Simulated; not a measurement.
# Structural relaxation of random alloy of the monoclinic HfO2-TiO2 line, x = 0.5 (96 atoms), part 3 of 4

Aim: bring random alloy of the monoclinic HfO2-TiO2 line, x = 0.5 (96 atoms) to a nearby minimum of the energy and see what moves.

Kohn-Sham DFT, PBE, PAW (set soft_2), plane waves.

The cell: 16 Ti, 16 Hf and 64 O. The host structure and its lattice constant were typed by rule, without a check against the phase diagram. No spin–orbit coupling is included.

So far. Step 3 (Cell and atoms relaxed): The relaxation changed the energy by -60.7 meV/atom, and atoms moved by 0.20 Å r.m.s., 0.50 Å at most.

### Step 5. Single point at the relaxed geometry

One more single point at the end of the walk gives the fuller output and checks the residual forces.

input.yaml

```yaml
crystal:
  lattice:
    - [10.10357, -0.04944, -0.08085]
    - [-0.04992, 10.124, -0.0231]
    - [-1.82647, -0.01482, 10.46012]
  atoms:
    - { symbol: Ti, position: [0.13372, 0.02833, 0.10572] }
    - { symbol: Hf, position: [0.37051, 0.2738, 0.14761] }
    - { symbol: Hf, position: [0.36787, 0.48161, 0.39997] }
    - { symbol: Hf, position: [0.14349, 0.22048, 0.35623] }
    [... 86 atom lines left out ...]
    - { symbol: O, position: [0.96675, 0.83865, 0.81401] }
    - { symbol: O, position: [0.53599, 0.61239, 0.9446] }
    - { symbol: O, position: [0.72859, 0.86766, 0.72491] }
    - { symbol: O, position: [0.76524, 0.63468, 0.54895] }
    - { symbol: O, position: [0.75477, 0.60973, 0.7963] }
    - { symbol: O, position: [0.71242, 0.87511, 0.96935] }
kpoints:
  mp_grid: { grid: [2, 2, 2] }
hamiltonian:
  xc: pbe
scf:
  occupations: { method: fermi_dirac, width: 0.025 }
output:
  forces: true
  stress: true
  populations: true
  dos:
    method: { smearing: { sigma: 0.08 } }
    de: 0.05
    projected: { site_lists: { Hf: [Hf], O: [O], Ti: [Ti] } }
  eigenvalues: true
  write_density: true
  write_potential: true
  volumetric_format: npy
```

Run with:

```sh
$ dft run input.yaml --threads 6 --pin off --max-ram 102400MiB --backend cuda --events-out ev --progress --plain --runs-dir out
```

Numbers of over 12 decimals in the logs are rounded to 6 here.

Output:

```text
[...]
GPU FFT provider: cuFFT
GPU libraries: cuBLAS 13.8.2, cuFFT 12.4.0, cuSOLVER 12.3.4
Crystal: 96 atoms, lattice volume = 1068.424 Å³
Basis set: ecut = 420 eV, 20855 PW (Γ), exchange–correlation on 144×144×144 points (8 copies of the dense FFT grid, shifted against one another)
Bands: 596, of which v1, the nominal top of the filled ones, is band 496 counted from 1 (495 counted from 0)
Symmetry: 1 space group operations
[...]
k-points: 8
[...]
GPU buffer pool allocated for 373248 grid points (all kernels)
[...]
SCF iter   1: F=—  HF=-328001.699251 eV  |F-HF|=—  |Δ(HF+E_count)|=         —  Δρ=4.80e-3  dr2=1.93e-1  ethr=1.77e-3  ⟨swp⟩=4.8  Hψ=15037  notcnv=0  defer=441
[...]
SCF iter  11: F=-328001.708056 eV  HF=-328001.708056 eV  |F-HF|=7.04e-9  |Δ(HF+E_count)|=   1.16e-8  Δρ=1.26e-6  dr2=2.02e-8  ethr=1.01e-11  ⟨swp⟩=12.0  Hψ=35369  notcnv=0
SCF 1 converged in 11 iterations: F = -328001.708056 eV  dr2 = 2.02e-8
[...]
SCF converged after 11 iterations
Free energy (F): -328001.708056 eV
[...]
Internal energy: -328001.708056 eV  (E = F + TS)
E sigma→0 (E₀):  -328001.708056 eV
Fermi energy:    12.785764 eV
[...]
--- Forces (eV/Å), atoms counted from 1 ---
  atom   1  Ti    -0.00234908     0.00093479     0.00318079
  atom   2  Hf     0.00208779     0.00283788     0.00316893
  atom   3  Hf     0.00326417    -0.00139117     0.00294185
  atom   4  Hf    -0.00079273     0.00034666    -0.00410441
  atom   5  O      0.00002859    -0.00092743    -0.00144524
  atom   6  O     -0.00000726    -0.00143158    -0.00149759
  atom   7  O      0.00016551     0.00082063     0.00060457
  atom   8  O      0.00002909    -0.00232430     0.00042640
  atom   9  O     -0.00082857    -0.00182059     0.00017299
  atom  10  O      0.00139400    -0.00118434    -0.00139695
  atom  11  O     -0.00193883    -0.00084911    -0.00052822
  atom  12  O      0.00113457     0.00109088     0.00102312
  atom  13  Ti    -0.00268345     0.00296717     0.00038051
  atom  14  Hf    -0.00102022     0.00456802     0.00318624
[...]
atom  95  O      0.00115937    -0.00268871     0.00346754
  atom  96  O     -0.00019966     0.00133610     0.00194947
  max |Σ_I F_I| component: 4.19e-5 eV/Å
--- Stress (GPa, compression-positive) ---
        0.012394      -0.005632      -0.021780
       -0.005632       0.000064      -0.005276
       -0.021780      -0.005276       0.024511
  P = ⅓ Tr σ = 0.0123 GPa (0.123 kbar)
--- Band table (eV; the first three rows and the last of 8) ---
[...]
--- Löwdin populations: 96 sites ---
  site symbol       q [e]
     0     Ti     10.6236
     1     Hf     24.5957
     2     Hf     24.5895
[...]
95      O      6.6826
  spilling = 0.002870 (of n_electrons = 992.000000)
```

The job ended after 12 s (1 × NVIDIA H100 80GB HBM3 with 6 threads of AMD EPYC 7R13 (Zen 3), shared host; peak memory 2.7 GiB; 22 s of CPU time).

That memory is the host's; the program planned up to 18.7 GiB on the GPU.

Read from the output:

| Quantity | Value |
| --- | --- |
| free energy | -328001.7081 eV |
| free energy per atom | -3416.6845 eV/atom |
| SCF cycles | 11 |
| pressure | 0.01232 GPa |
| r.m.s. force component | 0.00183 eV/Å |
| longest force | 0.00654 eV/Å |
| Fermi energy | 12.79 eV |
| gap (highest filled to lowest empty level) | 2.747 eV |
| spilling of the projection | 0.00287 |

Löwdin charges by element and coordination (they lack the spilled electrons, 0.030 e an atom on average):

```csv
element,coordination,atoms,mean charge (e),spread,least,most
Hf,all,16,1.40,0.0098,1.38,1.42
O,all,64,-0.649,0.0319,-0.698,-0.578
O,3,32,-0.621,0.0173,-0.663,-0.578
O,4,32,-0.677,0.014,-0.698,-0.646
Ti,all,16,1.37,0.0088,1.35,1.38
```

States in the cell by windows of 0.5 eV, zero at the Fermi level; the larger projections on atomic orbitals stand beside the total:

```csv
from (eV),to (eV),total,O p,Ti d,Hf d
-10,-7,0.0,0.0,0.0,0.0
-7,-6.5,2.3,1.6,0.1,0.4
-6.5,-6,18.4,12.8,1.4,2.7
-6,-5.5,45.1,31.9,5.0,6.1
-5.5,-5,43.5,31.8,5.4,4.4
-5,-4.5,36.0,27.3,3.9,2.9
-4.5,-4,31.4,24.6,3.0,2.2
-4,-3.5,37.1,29.7,3.6,2.2
-3.5,-3,42.0,34.5,3.5,2.3
-3,-2.5,47.6,41.2,2.9,2.0
-2.5,-2,48.0,43.1,2.3,1.4
-2,-1.5,30.1,28.1,0.9,0.6
-1.5,-1,2.4,2.3,0.0,0.0
-1,1,0.0,0.0,0.0,0.0
1,1.5,6.3,0.5,5.5,0.2
1.5,2,32.4,3.3,27.0,1.0
2,2.5,34.3,4.9,26.3,1.5
2.5,3,20.6,3.5,14.7,1.2
```

Between -26 and -10 eV lie 352 more states.

The stored curve holds about 736 of the 992 electrons; the rest, give or take the few that broadening carries across the Fermi level, lie in deeper levels below its range.

The levels nearest the highest filled one (over half full), pooled over k-points and spins:

```csv
level less the highest filled one (eV),occupation
-0.110,2
-0.0796,2
-0.0344,2
-0.0238,2
-0.022,2
0,2
2.75,0
2.75,0
2.75,0
2.77,0
2.77,0
2.78,0
```

Valence density in the bc plane at fractional x = 0.127, with atoms of Ti and Hf within 0.2 Å of it. It is the smooth field of the valence electrons, not physical close to the nuclei.

Ten steps, logarithmic in the rise over the least value, from '0' (0 e/Å³) to '9' (28 e/Å³), each cell a mean:
```
0111111001110001111010011100
0111245421100000112454211100
0011479852000000014788510000
0001489962000000015899620000
0000367641000000013677410000
0000123211110000001232100000
0001111001111001111100011110
3321110000111344311100001111
6652100000013688621000000114
7762000000003799730000000015
5541000000002577520000000013
1211000000111133210000000000
0111111001110001111000011100
0111245421100001112343111100
0012478741000000114676310000
0002589851000000014776310000
0001367631000000002454100000
0001123210100000011111001100
0011111000110011111110001110
3321210000111355311100001111
6652100000013798621000000014
7762000000014799620000000025
5541000000002577410000000013
1211000000111122110000001101
```
Columns run along b (10.1 Å), rows up along c (10.6 Å). Atoms in or near the plane, at fractional coordinates: Ti at (0.03, 0.11), Hf at (0.22, 0.36), Ti at (0.03, 0.60), Hf at (0.23, 0.86), Hf at (0.52, 0.11), Ti at (0.72, 0.36), Hf at (0.52, 0.61), Hf at (0.73, 0.85).

Electrostatic potential energy in the bc plane at fractional x = 0.127, with atoms of Ti and Hf within 0.2 Å of it. With pseudopotentials it is smooth inside the atoms' cores, unlike the true potential.

Values in eV, 13 rows by 16 columns, each cell a mean:
```
 15  14   9  -1   2  12  16  15  14  13   9  -1   3  13  16  16
 17  13  -9 -25 -25   2  15  17  16  12 -11 -25 -23   4  16  17
 16  13  -1 -19 -16   7  16  16  15  12  -3 -20 -15   7  16  17
  9  11  13  11  12  15  15  11   6   9  12  10  12  15  16  13
-22 -13  10  16  17  17  11 -13 -24 -15   9  16  17  17  14  -5
-24 -15  10  16  17  16  10 -14 -25 -16   9  16  17  17  14  -7
  8  11  13  11  13  15  15  10   5   9  13  12  14  16  16  13
 17  13  -3 -18 -11  10  16  17  16  13  -1 -17  -8  12  17  17
 16  11 -13 -26 -23   5  16  17  16  13  -9 -26 -18   9  17  17
 15  13   7  -3   2  13  16  15  13  13  10   2   7  15  17  16
 -7   1  12  15  16  16  12  -2 -12  -1  12  16  17  17  15   5
-27 -18   9  16  17  16   8 -20 -25 -20   8  16  17  17  13 -12
 -8   1  13  15  16  16  13  -2 -12  -1  12  15  16  17  15   4
```
Columns run along b (10.1 Å; values clipped at the 3rd and 97th percentile), rows up along c (10.6 Å). Atoms in or near the plane, at fractional coordinates: Ti at (0.03, 0.11), Hf at (0.22, 0.36), Ti at (0.03, 0.60), Hf at (0.23, 0.86), Hf at (0.52, 0.11), Ti at (0.72, 0.36), Hf at (0.52, 0.61), Hf at (0.73, 0.85).

Mean Löwdin charges: Hf +1.40, O -0.65, Ti +1.37 e. The largest share in the top eV of filled states is O p (92 % of the projected weight), and in the lowest eV of empty states Ti d (83 % of the projected weight).

The surroundings of O80, whose charge lies farthest from its element's mean, nearest first, numbered as they follow in the input and with coordinates relative to it.

| atom | x | y | z | distance (Å) | bonds | Löwdin charge (e) |
| --- | --- | --- | --- | --- | --- | --- |
| O80 | 0.00 | 0.00 | 0.00 | 0.00 | 3 | -0.58 |
| Ti76 | 1.20 | 1.14 | -0.78 | 1.82 | 7 | 1.37 |
| Hf3 | -1.59 | -1.23 | -0.44 | 2.06 | 7 | 1.41 |
| Ti85 | 0.66 | -0.66 | 1.87 | 2.09 | 7 | 1.37 |
| O94 | 2.14 | 0.30 | 1.08 | 2.42 | 4 | -0.66 |
| O18 | -0.81 | -1.89 | 1.40 | 2.48 | 3 | -0.64 |
| O89 | -0.54 | 0.58 | 2.54 | 2.66 | 3 | -0.60 |
| O77 | 0.47 | 0.55 | -2.58 | 2.68 | 3 | -0.62 |
| O31 | -0.47 | 2.46 | -1.23 | 2.79 | 3 | -0.61 |
| O46 | -2.74 | 0.29 | 0.82 | 2.87 | 4 | -0.68 |
| O7 | -0.31 | -2.66 | -1.21 | 2.94 | 3 | -0.64 |
| O35 | -2.34 | 0.26 | -1.79 | 2.96 | 4 | -0.70 |
| O83 | 2.61 | 0.06 | -1.49 | 3.01 | 4 | -0.65 |

The column of bonds counts only the pairs O-Hf within 2.82 Å, O-Ti within 3.01 Å; other neighbours, such as metal atoms beside each other in a compound, aren't counted, and periodic images can show an atom twice.

### Step 6. K-mesh 3×3×3

Large cells are often run on few k-points; this run checks whether the reference had enough.

input.yaml: that of step 5 with these lines changed.

```diff
@@ -8,3 +8,3 @@
 kpoints:
-  mp_grid: { grid: [2, 2, 2] }
+  mp_grid: { grid: [3, 3, 3] }
 hamiltonian:
@@ -22,4 +22 @@
   eigenvalues: true
-  write_density: true
-  write_potential: true
-  volumetric_format: npy
```

Output:

```text
[...]
GPU FFT provider: cuFFT
GPU libraries: cuBLAS 13.8.2, cuFFT 12.4.0, cuSOLVER 12.3.4
Crystal: 96 atoms, lattice volume = 1068.424 Å³
Basis set: ecut = 420 eV, 20855 PW (Γ), exchange–correlation on 144×144×144 points (8 copies of the dense FFT grid, shifted against one another)
Bands: 596, of which v1, the nominal top of the filled ones, is band 496 counted from 1 (495 counted from 0)
Symmetry: 1 space group operations
[...]
k-points: 14 of 27 (time reversal used)
[...]
GPU buffer pool allocated for 373248 grid points (all kernels)
[...]
SCF iter   1: F=—  HF=-328001.700408 eV  |F-HF|=—  |Δ(HF+E_count)|=         —  Δρ=4.80e-3  dr2=1.93e-1  ethr=1.77e-3  ⟨swp⟩=4.8  Hψ=26317  notcnv=0  defer=774
[...]
SCF iter  10: F=—  HF=-328001.708941 eV  |F-HF|=—  |Δ(HF+E_count)|=   3.88e-7  Δρ=5.43e-6  dr2=3.44e-7  ethr=6.03e-11  ⟨swp⟩=2.0  Hψ=14044  notcnv=0  defer=1244
SCF iter  11: F=-328001.708941 eV  HF=-328001.708941 eV  |F-HF|=7.28e-9  |Δ(HF+E_count)|=   6.87e-9  Δρ=1.26e-6  dr2=2.01e-8  ethr=1.01e-11  ⟨swp⟩=8.0  Hψ=35799  notcnv=0
SCF 1 converged in 11 iterations: F = -328001.708941 eV  dr2 = 2.01e-8
[...]
SCF converged after 11 iterations
Free energy (F): -328001.708941 eV
[...]
Internal energy: -328001.708941 eV  (E = F + TS)
E sigma→0 (E₀):  -328001.708941 eV
Fermi energy:    12.780747 eV
[...]
Σ components = -328001.708941   (vs F -328001.708941, Δ=0.00e0)
--- Forces (eV/Å), atoms counted from 1 ---
  atom   1  Ti    -0.00239110     0.00080597     0.00317119
  atom   2  Hf     0.00221996     0.00284419     0.00317365
  atom   3  Hf     0.00342356    -0.00134362     0.00294534
  atom   4  Hf    -0.00091256     0.00025995    -0.00420913
[...]
atom  96  O     -0.00017382     0.00135124     0.00213799
  max |Σ_I F_I| component: 4.38e-5 eV/Å
--- Stress (GPa, compression-positive) ---
        0.010703      -0.005817      -0.021612
       -0.005817      -0.000913      -0.005440
       -0.021612      -0.005440       0.024415
  P = ⅓ Tr σ = 0.0114 GPa (0.114 kbar)
--- Band table (eV; the first three rows and the last of 14) ---
[...]
--- Löwdin populations: 96 sites ---
  site symbol       q [e]
     0     Ti     10.6236
     1     Hf     24.5957
     2     Hf     24.5896
[...]
95      O      6.6826
  spilling = 0.002870 (of n_electrons = 992.000000)
```

Wall time 17 s (1 × NVIDIA H100 80GB HBM3 with 6 threads); peak memory 2.8 GiB.

That memory is the host's; the program planned up to 29.5 GiB on the GPU.

Geometry and reference: those of the single point at the relaxed geometry.

Forces differ from those of the single point at the relaxed geometry by 0.072 meV/Å r.m.s. It took 17 s and 11 cycles; the reference's time can't be set against it, since the two runs asked for unlike analyses.

### Step 7. Coarser k-mesh (Γ alone)

 Besides, the k-mesh goes from 2×2×2 to 1×1×1.

input.yaml: that of step 6 with these lines changed.

```diff
@@ -8,3 +8,3 @@
 kpoints:
-  mp_grid: { grid: [3, 3, 3] }
+  mp_grid: { grid: [1, 1, 1] }
 hamiltonian:
```

Output:

```text
[...]
GPU FFT provider: cuFFT
GPU libraries: cuBLAS 13.8.2, cuFFT 12.4.0, cuSOLVER 12.3.4
Crystal: 96 atoms, lattice volume = 1068.424 Å³
Basis set: ecut = 420 eV, 20855 PW (Γ), exchange–correlation on 144×144×144 points (8 copies of the dense FFT grid, shifted against one another)
Bands: 596, of which v1, the nominal top of the filled ones, is band 496 counted from 1 (495 counted from 0)
Symmetry: 1 space group operations
[...]
k-points: 1
[...]
GPU buffer pool allocated for 373248 grid points (all kernels)
[...]
SCF iter   1: F=—  HF=-328001.505631 eV  |F-HF|=—  |Δ(HF+E_count)|=         —  Δρ=4.74e-3  dr2=1.90e-1  ethr=1.77e-3  ⟨swp⟩=5.0  Hψ=1888  notcnv=0  defer=57
[...]
SCF iter  10: F=—  HF=-328001.515762 eV  |F-HF|=—  |Δ(HF+E_count)|=   4.03e-7  Δρ=5.37e-6  dr2=3.35e-7  ethr=6.20e-11  ⟨swp⟩=2.0  Hψ=1002  notcnv=0  defer=90
SCF iter  11: F=-328001.515763 eV  HF=-328001.515762 eV  |F-HF|=7.28e-9  |Δ(HF+E_count)|=   1.22e-9  Δρ=1.27e-6  dr2=2.01e-8  ethr=1.01e-11  ⟨swp⟩=8.0  Hψ=2487  notcnv=0
SCF 1 converged in 11 iterations: F = -328001.515763 eV  dr2 = 2.01e-8
[...]
SCF converged after 11 iterations
Free energy (F): -328001.515763 eV
[...]
Internal energy: -328001.515763 eV  (E = F + TS)
E sigma→0 (E₀):  -328001.515763 eV
Fermi energy:    12.800974 eV
[...]
Σ components = -328001.515763   (vs F -328001.515763, Δ=0.00e0)
--- Forces (eV/Å), atoms counted from 1 ---
  atom   1  Ti    -0.00918173     0.01736078     0.00222137
  atom   2  Hf     0.01378124     0.01566219     0.00337549
  atom   3  Hf     0.00771086    -0.00953850     0.00073071
  atom   4  Hf    -0.00375599    -0.01312823    -0.00210127
[...]
atom  96  O     -0.00895314     0.00781499    -0.01865875
  max |Σ_I F_I| component: 4.40e-5 eV/Å
--- Stress (GPa, compression-positive) ---
        0.002767      -0.000865      -0.070716
       -0.000865      -0.047452      -0.007381
       -0.070716      -0.007381       0.200447
  P = ⅓ Tr σ = 0.0519 GPa (0.519 kbar)
--- Band table (eV) ---
[...]
--- Löwdin populations: 96 sites ---
  site symbol       q [e]
     0     Ti     10.6218
     1     Hf     24.5929
     2     Hf     24.5866
[...]
95      O      6.6840
  spilling = 0.002869 (of n_electrons = 992.000000)
```

It took 4.6 s on 1 × NVIDIA H100 80GB HBM3 with 6 threads; peak memory 1.2 GiB; 4.8 s of CPU time.

That memory is the host's; the program planned up to 4.4 GiB on the GPU.

Geometry and reference: those of the single point at the relaxed geometry.

Forces differ from those of the single point at the relaxed geometry by 8.5 meV/Å r.m.s.; the energy by +2.0 meV/atom and the pressure by +0.040 GPa.

(Part 3 of 4 ends here.)

[Logs are printed without paths, hosts, clocks, repeated set-up lines and the standing remarks that a program may print on its own settings, such as how far it seeks lower states.]

[Hosts, paths, dates, database ids (printed as entryN), source tags and the programs' standing remarks are cut or masked in the printed files.]
